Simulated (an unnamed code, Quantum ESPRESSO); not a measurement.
# Charging Ir(111), 4 layers, one monolayer of F on fcc sites, part 2 of 6

How does the Fermi level of Ir(111), 4 layers, one monolayer of F on fcc sites move as charge is added against a counter-electrode?

Quantum ESPRESSO 7.5; plane-wave DFT, PBE, GBRV ultrasoft pseudopotentials; geometry by the unnamed code with PAW datasets.

So far. Step 2 (Geometry from the unnamed code): The relaxation lowers the energy by 368 meV an atom. Held were the atoms numbered 1 and 2; the forces quoted are those on the free ones.

**3. Ground state: charge -0.0192 e**

ESM with bc3 puts vacuum below and a metal electrode at the cell's upper end, z = c/2, which holds the counter charge and sets the zero of potential. tot_charge counts missing electrons, so a negative value adds electrons. The energies and forces that the log prints for charged cells are not used here.

Level of this step: plane-wave DFT, PBE, GBRV ultrasoft pseudopotentials (Quantum ESPRESSO 7.5).

q0.in

```
&control
  prefix = 'q0'
  outdir = './out'
  pseudo_dir = './pseudo'
  calculation = 'scf'
  tprnfor = .true.
/
&system
  ibrav = 0
  nat = 5
  ntyp = 2
  ecutwfc = 40
  ecutrho = 200
  occupations = 'smearing'
  smearing = 'mv'
  degauss = 0.02
  assume_isolated = 'esm'
  esm_bc = 'bc3'
  tot_charge = -0.0192
/
&electrons
  conv_thr = 1e-08
  mixing_beta = 0.4
  electron_maxstep = 120
  mixing_mode = 'local-TF'
/
ATOMIC_SPECIES
  Ir  192.2170  ir_pbe_v1.2.uspp.F.UPF
  F   18.9984  f_pbe_v1.4.uspp.F.UPF
CELL_PARAMETERS angstrom
  2.71529003979442 0.00000000000000 0.00000000000000
  1.35764501989721 2.35151015310483 0.00000000000000
  0.00000000000000 0.00000000000000 24.65107510110000
ATOMIC_POSITIONS crystal
  Ir  -0.000000000000 -0.000000000000 -0.111541438022
  Ir  0.333333333333 0.333333333333 -0.021605196922
  Ir  0.666666666667 0.666666666667 0.069671322101
  Ir  -0.000000000000 -0.000000000000 0.156091957217
  F   0.333333333333 0.333333333333 0.224745425619
K_POINTS automatic
  12 12 1 0 0 0
```

Launch:

```
> OMP_NUM_THREADS=1 mpirun -n 4 pw.x -nk 4 -in q0.in > q0.out
```

The log of the run:

```text
Program PWSCF v.7.5 starts
[citation notice left out]

     Parallel version (MPI & OpenMP), running on       4 processor cores
     Number of MPI processes:                 4
     Threads/MPI process:                     1

     MPI processes distributed on     1 nodes
[...]
Current dimensions of program PWSCF are:
     Max number of different atomic species (ntypx) = 10
     Max number of k-points (npk) =  40000
     Max angular momentum in pseudopotentials (lmaxx) =  4
     Message from routine setup:
     using ibrav=0 with symmetry is DISCOURAGED, use correct ibrav instead

     K-points division:     npool     =       4
     Subspace diagonalization in iterative solution of the eigenvalue problem:
     a serial algorithm will be used

     G-vector sticks info
     --------------------
     sticks:   dense  smooth     PW     G-vecs:    dense   smooth      PW
     Sum         367     295     91                50819    36361    6797

     Using Slab Decomposition

     bravais-lattice index     =            0
     lattice parameter (alat)  =       5.1312  a.u.
     unit-cell volume          =    1062.1737 (a.u.)^3
     number of atoms/cell      =            5
     number of atomic types    =            2
     number of electrons       =        67.02
     number of Kohn-Sham states=           40
     kinetic-energy cutoff     =      40.0000  Ry
     charge density cutoff     =     200.0000  Ry
     scf convergence threshold =      1.0E-08
     mixing beta               =       0.4000
     number of iterations used =            8  local-TF  mixing
     Exchange-correlation=  SLA  PW   PBX  PBC
                           (   1   4   3   4   0   0   0)

     Effective Screening Medium Method
     =================================
     Boundary Conditions: Vacuum-Slab-Metal
     total charge in unit cell        =  -0.0192
     grid points for fit at edges     =        4

     celldm(1)=   5.131155  celldm(2)=   0.000000  celldm(3)=   0.000000
     celldm(4)=   0.000000  celldm(5)=   0.000000  celldm(6)=   0.000000

     crystal axes: (cart. coord. in units of alat)
               a(1) = (   1.000000   0.000000   0.000000 )
               a(2) = (   0.500000   0.866025   0.000000 )
               a(3) = (   0.000000   0.000000   9.078616 )

     reciprocal axes: (cart. coord. in units 2 pi/alat)
               b(1) = (  1.000000 -0.577350  0.000000 )
               b(2) = (  0.000000  1.154701  0.000000 )
               b(3) = (  0.000000  0.000000  0.110149 )

     PseudoPot. # 1 for Ir read from file:
     ./pseudo/ir_pbe_v1.2.uspp.F.UPF
     Pseudo is Ultrasoft + core correction, Zval = 15.0
     Generated by new atomic code, or converted to UPF format
     Using radial grid of  983 points,  7 beta functions with:
                l(1) =   0
                l(2) =   0
                l(3) =   1
                l(4) =   1
                l(5) =   1
                l(6) =   2
                l(7) =   2
     Q(r) pseudized with  8 coefficients,  rinner =    1.400   1.400   1.400
                                                       1.400   1.400

     PseudoPot. # 2 for F  read from file:
     ./pseudo/f_pbe_v1.4.uspp.F.UPF
     Pseudo is Ultrasoft, Zval =  7.0
     Generated by new atomic code, or converted to UPF format
     Using radial grid of  799 points,  4 beta functions with:
                l(1) =   0
                l(2) =   0
                l(3) =   1
                l(4) =   1
     Q(r) pseudized with  8 coefficients,  rinner =    0.950   0.950   0.950

     atomic species   valence    mass     pseudopotential
     Ir               15.00   192.21700     Ir( 1.00)
     F                 7.00    18.99840     F ( 1.00)

      6 Sym. Ops. (no inversion) found

   Cartesian axes

     site n.     atom                  positions (alat units)
         1        Ir     tau(   1) = (  -0.0000000  -0.0000000  -1.0126419  )
         2        Ir     tau(   2) = (   0.5000000   0.2886751  -0.1961453  )
         3        Ir     tau(   3) = (   1.0000000   0.5773503   0.6325192  )
         4        Ir     tau(   4) = (   0.0000000   0.0000000   1.4170989  )
         5        F      tau(   5) = (   0.5000000   0.2886751   2.0403774  )

     number of k points=    19  Marzari-Vanderbilt smearing, width (Ry)=  0.0200
                       cart. coord. in units 2pi/alat
        k(    1) = (   0.0000000   0.0000000   0.0000000), wk =   0.0138889
        k(    2) = (   0.0000000   0.0962250   0.0000000), wk =   0.0833333
        k(    3) = (   0.0000000   0.1924501   0.0000000), wk =   0.0833333
        k(    4) = (   0.0000000   0.2886751   0.0000000), wk =   0.0833333
        k(    5) = (   0.0000000   0.3849002   0.0000000), wk =   0.0833333
        k(    6) = (   0.0000000   0.4811252   0.0000000), wk =   0.0833333
        k(    7) = (   0.0000000  -0.5773503   0.0000000), wk =   0.0416667
        k(    8) = (   0.0833333   0.1443376   0.0000000), wk =   0.0833333
        k(    9) = (   0.0833333   0.2405626   0.0000000), wk =   0.1666667
        k(   10) = (   0.0833333   0.3367877   0.0000000), wk =   0.1666667
[...]
k(   19) = (   0.3333333  -0.5773503   0.0000000), wk =   0.0277778

     Dense  grid:    50819 G-vectors     FFT dimensions: (  24,  24, 216)

     Smooth grid:    36361 G-vectors     FFT dimensions: (  24,  24, 192)

     Initial potential from superposition of free atoms

     starting charge      64.9999, renormalised to      67.0192

     negative rho (up, down):  1.506E+00 0.000E+00
     Starting wfcs are   52 randomized atomic wfcs

     Self-consistent Calculation

     iteration #  1     ecut=    40.00 Ry     beta= 0.40
     Davidson diagonalization with overlap
     c_bands:  2 eigenvalues not converged
     c_bands:  4 eigenvalues not converged
     c_bands:  5 eigenvalues not converged
     c_bands:  4 eigenvalues not converged
     ethr =  1.00E-02,  avg # of iterations = 16.8

     negative rho (up, down):  1.465E+00 0.000E+00

     total energy              =    -761.81446562 Ry
     estimated scf accuracy    <     572.53932879 Ry

     iteration #  2     ecut=    40.00 Ry     beta= 0.40
[...]
negative rho (up, down):  1.342E+00 0.000E+00

[...]
total energy              =    -775.12804240 Ry
[...]
total energy              =    -775.50698127 Ry
     estimated scf accuracy    <       0.12637418 Ry

     iteration #  9     ecut=    40.00 Ry     beta= 0.40
[...]
negative rho (up, down):  1.301E+00 0.000E+00

[...]
total energy              =    -775.50552006 Ry
     estimated scf accuracy    <       0.47958228 Ry

     iteration # 10     ecut=    40.00 Ry     beta= 0.40
[...]
negative rho (up, down):  1.310E+00 0.000E+00

[...]
total energy              =    -775.58040759 Ry
     estimated scf accuracy    <       2.77526170 Ry

     iteration # 11     ecut=    40.00 Ry     beta= 0.40
[...]
negative rho (up, down):  1.296E+00 0.000E+00

[...]
total energy              =    -775.58306639 Ry
     estimated scf accuracy    <       1.50002435 Ry

     iteration # 12     ecut=    40.00 Ry     beta= 0.40
[...]
negative rho (up, down):  1.296E+00 0.000E+00

[...]
total energy              =    -775.55489288 Ry
     estimated scf accuracy    <       1.98074595 Ry

     iteration # 13     ecut=    40.00 Ry     beta= 0.40
[...]
negative rho (up, down):  1.262E+00 0.000E+00

[...]
total energy              =    -775.55137365 Ry
     estimated scf accuracy    <       0.21760718 Ry

     iteration # 14     ecut=    40.00 Ry     beta= 0.40
[...]
negative rho (up, down):  1.285E+00 0.000E+00

[...]
total energy              =    -775.56859407 Ry
     estimated scf accuracy    <       0.05896656 Ry

[...]
iteration # 34     ecut=    40.00 Ry     beta= 0.40
[...]
negative rho (up, down):  1.271E+00 0.000E+00

[...]
total energy              =    -775.56552296 Ry
     estimated scf accuracy    <       0.00000314 Ry

     iteration # 35     ecut=    40.00 Ry     beta= 0.40
[...]
negative rho (up, down):  1.271E+00 0.000E+00

[...]
total energy              =    -775.56519501 Ry
     estimated scf accuracy    <       0.00002333 Ry

     iteration # 36     ecut=    40.00 Ry     beta= 0.40
[...]
negative rho (up, down):  1.271E+00 0.000E+00

[...]
total energy              =    -775.56517034 Ry
     estimated scf accuracy    <       0.00000129 Ry

     iteration # 37     ecut=    40.00 Ry     beta= 0.40
[...]
negative rho (up, down):  1.271E+00 0.000E+00

[...]
total energy              =    -775.56520531 Ry
     estimated scf accuracy    <       0.00000021 Ry

     iteration # 38     ecut=    40.00 Ry     beta= 0.40
[...]
negative rho (up, down):  1.271E+00 0.000E+00

[...]
total energy              =    -775.56523672 Ry
     estimated scf accuracy    <       0.00000006 Ry

     iteration # 39     ecut=    40.00 Ry     beta= 0.40
[...]
negative rho (up, down):  1.271E+00 0.000E+00

[...]
total energy              =    -775.56525486 Ry
     estimated scf accuracy    <       0.00000002 Ry

     iteration # 40     ecut=    40.00 Ry     beta= 0.40
[...]
negative rho (up, down):  1.271E+00 0.000E+00

[...]
total energy              =    -775.56525553 Ry
     estimated scf accuracy    <       0.00000008 Ry

     iteration # 41     ecut=    40.00 Ry     beta= 0.40
[...]
negative rho (up, down):  1.271E+00 0.000E+00

[...]
End of self-consistent calculation

          k = 0.0000 0.0000 0.0000 (  4485 PWs)   bands (ev):

   -54.8926 -54.3815 -54.2691 -54.2691 -54.2095 -54.0345 -54.0345 -53.9616
   -53.9616 -53.6549 -53.5384 -53.5384 -27.6849 -15.1476 -13.7901 -12.9287
   -12.3402  -9.1673  -8.7733  -8.7733  -8.6252  -8.5961  -8.5961  -8.4797
    -8.1987  -8.1987  -7.6200  -7.6200  -7.4818  -7.0264  -7.0264  -6.0157
    -6.0157  -5.5615  -5.5615  -4.8365  -4.6134  -4.6134  -3.9310  -3.9310

          k = 0.0000 0.0962 0.0000 (  4501 PWs)   bands (ev):

   -54.8810 -54.3978 -54.2882 -54.2799 -54.2139 -54.0723 -54.0438 -54.0029
   -53.9715 -53.6518 -53.5777 -53.5480 -27.6487 -14.8827 -13.5346 -12.6727
   -12.0743  -9.4679  -8.9826  -8.8318  -8.6509  -8.5945  -8.5095  -8.3983
    -8.1886  -8.0061  -7.8930  -7.7000  -7.4489  -7.0807  -7.0563  -6.1347
    -6.0864  -5.7549  -5.5419  -5.3544  -4.5943  -4.2919  -3.9076  -3.0598

          k = 0.0000 0.1925 0.0000 (  4491 PWs)   bands (ev):

   -54.8497 -54.4807 -54.3093 -54.3036 -54.2368 -54.1685 -54.1053 -54.0691
   -53.9983 -53.6876 -53.6410 -53.5741 -27.5489 -14.1544 -12.8696 -12.0171
   -11.3966 -10.0043  -9.4823  -9.3465  -9.0810  -8.5926  -8.4413  -8.3081
    -8.1022  -7.8397  -7.8384  -7.5761  -7.3601  -7.1659  -6.7728  -6.6075
    -6.1810  -6.0780  -5.4970  -5.1799  -4.5584  -3.8518  -3.7001  -1.8143

          k = 0.0000 0.2887 0.0000 (  4539 PWs)   bands (ev):

   -54.8114 -54.6208 -54.3491 -54.3415 -54.3045 -54.2710 -54.1844 -54.1036
   -54.0347 -53.8261 -53.6344 -53.6097 -27.4106 -13.2090 -12.1900 -11.5044
   -10.8202 -10.5927 -10.0097  -9.6576  -9.3354  -8.8693  -8.4440  -8.3413
    -8.1947  -7.9553  -7.6212  -7.4153  -7.0096  -6.5763  -6.5356  -6.0520
    -6.0517  -5.5658  -5.2126  -4.8415  -4.5293  -3.7882  -2.9946  -0.7633

          k = 0.0000 0.3849 0.0000 (  4541 PWs)   bands (ev):

   -54.7956 -54.7575 -54.4615 -54.4097 -54.3886 -54.2875 -54.2120 -54.1380
   -54.0708 -53.9528 -53.6451 -53.6280 -27.2696 -12.5444 -12.0250 -11.5940
   -11.2303 -10.8357 -10.4262  -9.6527  -9.2148  -8.6287  -8.6227  -8.5314
    -8.2573  -7.7443  -7.3652  -6.7287  -6.6647  -5.6402  -5.4902  -5.3311
    -5.0704  -4.6797  -4.5461  -4.4121  -4.3144  -3.7110  -2.3427   0.0492

          k = 0.0000 0.4811 0.0000 (  4565 PWs)   bands (ev):

   -54.8759 -54.7910 -54.5602 -54.4550 -54.4174 -54.3052 -54.2343 -54.1632
   -54.0971 -54.0265 -53.6709 -53.6239 -27.1644 -12.4032 -12.2288 -11.7528
   -11.6093 -11.0591 -10.7307  -9.8159  -9.1943  -8.7990  -8.7115  -8.4581
    -7.8677  -7.6623  -6.7312  -6.6524  -5.3433  -5.0772  -4.2607  -4.1936
    -4.1014  -4.0143  -3.8643  -3.6405  -3.3854  -3.3722  -1.6835   0.7112

[...]
the Fermi energy is    -4.6453 ev

!    total energy              =    -775.56524929 Ry
     estimated scf accuracy    <          1.8E-09 Ry
     smearing contrib. (-TS)   =      -0.00004628 Ry
     internal energy E=F+TS    =    -775.56520301 Ry

     The total energy is F=E-TS. E is the sum of the following terms:
     one-electron contribution =  -89931.13853646 Ry
     hartree contribution      =   44959.89566327 Ry
     xc contribution           =    -210.80301711 Ry
     ewald contribution        =   44406.48068729 Ry

     convergence has been achieved in  41 iterations

     negative rho (up, down):  1.271E+00 0.000E+00

     Forces acting on atoms (cartesian axes, Ry/au):

     atom    1 type  1   force =     0.00000000    0.00000000    0.00554649
     atom    2 type  1   force =     0.00000000    0.00000000   -0.00579432
     atom    3 type  1   force =     0.00000000    0.00000000    0.00089622
     atom    4 type  1   force =    -0.00000000   -0.00000000   -0.00537097
     atom    5 type  2   force =     0.00000000    0.00000000    0.00489144

     Total force =     0.010859     Total SCF correction =     0.000380

[...]
=------------------------------------------------------------------------------=
   JOB DONE.
=------------------------------------------------------------------------------=
[...]
```

Read from the output:

| Item | Value |
| --- | --- |
| Fermi energy | -4.645 eV |
| vacuum line at the lower end of the cell, over the Fermi level | 5.574 eV |
| slope of the potential above | -0.5436 eV/Å |
| vacuum line at the upper end of the cell, over the Fermi level | 4.645 eV |

The potential energy, planar mean oscillates, so the rows of the table below give means over windows of 2.17 Å about each position, cut where the curve ends. Its maxima inside the range that stand out by 2 % of the span (Å: eV): -1.6: -1.68, 0.6: -1.64, 2.7: -2.83, 5.0: -0.798, 6.8: 7.48. Its minima: -2.7: -26.8, -0.6: -27.1, 1.7: -27.3, 3.9: -27.2, 5.5: -5.66.

Electrostatic potential energy of an electron; zero at the Fermi level. The potential energy, planar mean by z; means over each step:

z (Å), potential energy, planar mean (eV) and a bar from the least value:
```
   -11.25        5.6 ############################
    -9.08        5.6 ############################
    -6.91        5.6 ############################
    -4.74        4.4 ###########################
    -2.57      -13.8 #
    -0.40      -14.3 
     1.77      -14.7 
     3.94      -14.4 
     6.11        2.6 ########################
     8.29        6.8 ##############################
    10.45        5.7 ############################
```

The run needed 41 iterations to bring the estimated error under 1e-08 Ry.

Inside the slab this potential holds the local part of the pseudopotentials, which can be repulsive at the nuclei; only its value in the vacuum has a meaning of its own.

Gauss's law asks for a slope of 180.95 q/A = -0.544 eV/Å in the gap; the run gives -0.544.

(Part 2 of 6 ends here.)

[Logs are printed without paths, hosts, clocks, repeated set-up lines and the standing remarks that a program may print on its own settings, such as how far it seeks lower states.]

[Hosts, paths, dates, database ids (printed as entryN), source tags and the programs' standing remarks are cut or masked in the printed files.]

[Maps of the electrostatic potential energy from the unnamed code leave out the sawtooth potential of an applied field or a dipole correction, so their vacuum need not be flat; planar profiles and work functions include it.]
